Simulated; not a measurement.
# Transmission past a defect: SiC wire along [110], 2 atoms a period, H-terminated, vacancy of one edge or surface Si, part 2 of 4

Aim: how much does this defect scatter, and at which energies?

DFT PBE, plane waves, PAW; relaxation of a wire's period (the session's first sound run).

So far. Step 2 (Relaxing the period): The cell's length comes to 3.155 Å with spin left out.

### 3. The perfect wire

This step: DFT PBE, plane waves, PAW; channels and complex bands of a perfect wire.

At the relaxed period the Bloch states of the perfect wire are found at each energy: those that move forward count the open channels, and those that decay describe how a disturbance dies away inside the wire itself. An energy step of 0.035 eV is under the 0.039 eV that the program asks for its thermal average at 300 K.

The input, input.yaml:

```yaml
crystal:
  lattice:
    - [9.39, 0.0, 0.0]
    - [0.0, 9.2, 0.0]
    - [0.0, 0.0, 3.1547204963]
  atoms:
    - { symbol: H, position: [0.362524868, 0.631398121, 0.0] }
    - { symbol: Si, position: [0.456773125, 0.500027171, 0.0] }
    - { symbol: C, position: [0.56670541, 0.500027171, 0.5] }
    - { symbol: H, position: [0.636549719, 0.40378615, 0.5] }
    - { symbol: H, position: [0.636549719, 0.596268192, 0.5] }
    - { symbol: H, position: [0.362524868, 0.368656221, 0.0] }
kpoints:
  mp_grid: { grid: [1, 1, 26] }
scf:
  occupations: { method: fermi_dirac, width: 0.05 }
hamiltonian:
  xc: pbe
output:
  transmission:
    e_range: [-1.26, 1.26]
    de: 0.035
    kmesh: [1, 1]
    reduced_basis: true
    leads: [[0, 0]]
basis:
  ecutwfc: "350 eV"
```

Started as:

```sh
> dft run input.yaml --threads 4 --pin off --max-ram 16384MiB --backend cpu --events-out ev --progress --plain --runs-dir out
```

Numbers of over 12 decimals in the logs are rounded to 6 here.

Log:

```text
Warning: basis.ecutwfc = 350 eV is below the records' recommended 420 eV, and the density's cutoff is lower with it unless basis.ecutrho_ratio is high enough to keep the records' density cutoff: compare with a run at a higher cutoff
[...]
Crystal: 6 atoms, lattice volume = 272.530 Å³
Basis set: ecut = 350 eV, 4021 PW (Γ)
Bands: 12, of which v1, the nominal top of the filled ones, is band 6 counted from 1 (5 counted from 0)
Symmetry: 4 space group operations
[...]
k-points: 14 of 26
[...]
SCF iter   1: F=—  HF=-950.860571 eV  |F-HF|=—  |Δ(HF+E_count)|=         —  Δρ=1.61e-3  dr2=7.17e-3  ethr=1.77e-3  ⟨swp⟩=6.6  Hψ=1384  notcnv=0
[...]
SCF iter   7: F=-950.871445 eV  HF=-950.871445 eV  |F-HF|=6.17e-10  |Δ(HF+E_count)|=   2.06e-8  Δρ=1.91e-6  dr2=1.27e-8  ethr=8.33e-10  ⟨swp⟩=8.5  Hψ=814  notcnv=0
SCF 1 converged in 7 iterations: F = -950.871445 eV  dr2 = 1.27e-8
[...]
transmission: 4 of 24 steps passed
transmission: 8 of 24 steps passed
[...]
transmission: 24 of 24 steps passed
Second SCF, for the conductance: iteration 1, dr2 1.948e-8 eV
Second SCF, for the conductance: iteration 2, dr2 4.057e-9 eV
Second SCF, for the conductance: iteration 3, dr2 6.244e-10 eV
transmission: 4 of 24 steps passed
transmission: 8 of 24 steps passed
[...]
transmission: 24 of 24 steps passed
SCF converged after 7 iterations
Free energy (F): -950.871445 eV
[...]
Internal energy: -950.871445 eV  (E = F + TS)
E sigma→0 (E₀):  -950.871445 eV
Fermi energy:    -2.425704 eV
[...]
--- Band table (eV; the first three rows and the last of 14) ---
  k-point 0: bands = [... 2 lower, -9.4163, -6.4915, -6.1689, -4.9498, 0.1234, 0.8265, 1.2789, 1.5741, ... 2 higher]
  k-point 1: bands = [... 2 lower, -9.4054, -6.4872, -6.1743, -5.0384, 0.1572, 0.8669, 1.3091, 1.5952, ... 2 higher]
  k-point 2: bands = [... 2 lower, -9.3727, -6.4747, -6.1925, -5.2781, 0.2444, 0.9698, 1.3980, 1.6583, ... 2 higher]
  k-point 13: bands = [... 2 lower, -8.4568, -7.7588, -6.8855, -6.3373, 1.1295, 2.1719, 2.7577, 2.8590, ... 2 higher]
--- Transmission ---
  basis      : 625 plane waves across, 4 finite elements along
  points     : 1, standing for a mesh of 1 x 1
  filling    : by a second SCF (3 iterations) under fermi_dirac of width 0.025852 eV on a mesh of 1 x 1 x 43, whose Fermi level is -2.419642 eV
  energies   : 73 from -1.260000 to 1.260000 eV about the Fermi level, 0.035000 eV apart; the leads are filled to 0.000000 eV, and channels, transmission and decay are at 0.000000 eV
  crystal 0  : H4Si1C1, at the sites [0, 0], period 3.1547 Å: whole cells are its period
    offset         : up to 0.0000 Å between an atom of the period and one for which it stands
    channels       : 0.000000e0 a spin
    conductance    : none, crystal 0 has no channel at the energies, or these end too early or step too widely for 300 K: set another output.transmission.e_range or a lower de, or, where they end at an eighth of basis.ecutwfc, a higher one
    slowest decay  : 0.2824 /Å at (0.0000, 0.0000)
```

Run time: 47 s. Hardware: 4 threads of Arm Neoverse V1, shared host; peak memory 0.61 GiB.

This step gave:

```yaml
channels_at_the_energy_nearest_the_fermi_level_one_spin: 0
slowest_decay_in_the_lead_at_the_energy_nearest_the_fermi_level: 0.2824 Å⁻¹
band_gap: 5.073 eV
```

The open channels of the lead, one spin stays at 0 for energy from -1.26 to 1.26 eV.

The slowest values at each energy, most degenerate partners merged, listed up to 1.5 1/Å. The Im kz of the slowest decaying states by energy, zero at the Fermi level:

```csv
energy (eV),decay 1 (Å⁻¹),decay 2 (Å⁻¹),decay 3 (Å⁻¹),decay 4 (Å⁻¹)
-1.26,0.242,0.647,0.705,1.06
-1.16,0.248,0.647,0.706,1.04
-1.05,0.254,0.647,0.707,1.03
-0.94,0.259,0.646,0.707,1.02
-0.84,0.263,0.644,0.706,1.00
-0.77,0.266,0.643,0.706,0.993
-0.67,0.269,0.641,0.705,0.978
-0.56,0.272,0.639,0.704,0.963
-0.46,0.275,0.637,0.703,0.948
-0.35,0.277,0.634,0.701,0.933
-0.24,0.279,0.631,0.700,0.918
-0.14,0.281,0.627,0.698,0.902
-0.04,0.282,0.624,0.695,0.886
0.00,0.282,0.623,0.694,0.880
0.04,0.283,0.621,0.694,0.875
0.14,0.283,0.617,0.691,0.858
0.24,0.284,0.613,0.688,0.841
0.35,0.283,0.608,0.684,0.824
0.46,0.283,0.603,0.681,0.806
0.56,0.282,0.598,0.677,0.788
0.67,0.281,0.592,0.673,0.770
0.77,0.279,0.586,0.669,0.751
0.84,0.278,0.582,0.666,0.738
0.94,0.276,0.576,0.662,0.718
1.05,0.273,0.569,0.657,0.697
1.16,0.27,0.562,0.652,0.676
1.26,0.266,0.555,0.647,0.654
```

By hand: a barrier of this wire, of length L, would pass T ∝ exp(−2κL) at this energy; with κ = 0.282 Å⁻¹ one decade takes ln 10 / (2κ) = 4.08 Å.

At the computed energy nearest the Fermi level there are 0 channels a spin; the gap is 5.07 eV.

(Part 2 of 4 ends here.)

[Logs are printed without paths, hosts, clocks, repeated set-up lines and the standing remarks that a program may print on its own settings, such as how far it seeks lower states.]

[Hosts, paths, dates, database ids (printed as entryN), source tags and the programs' standing remarks are cut or masked in the printed files.]
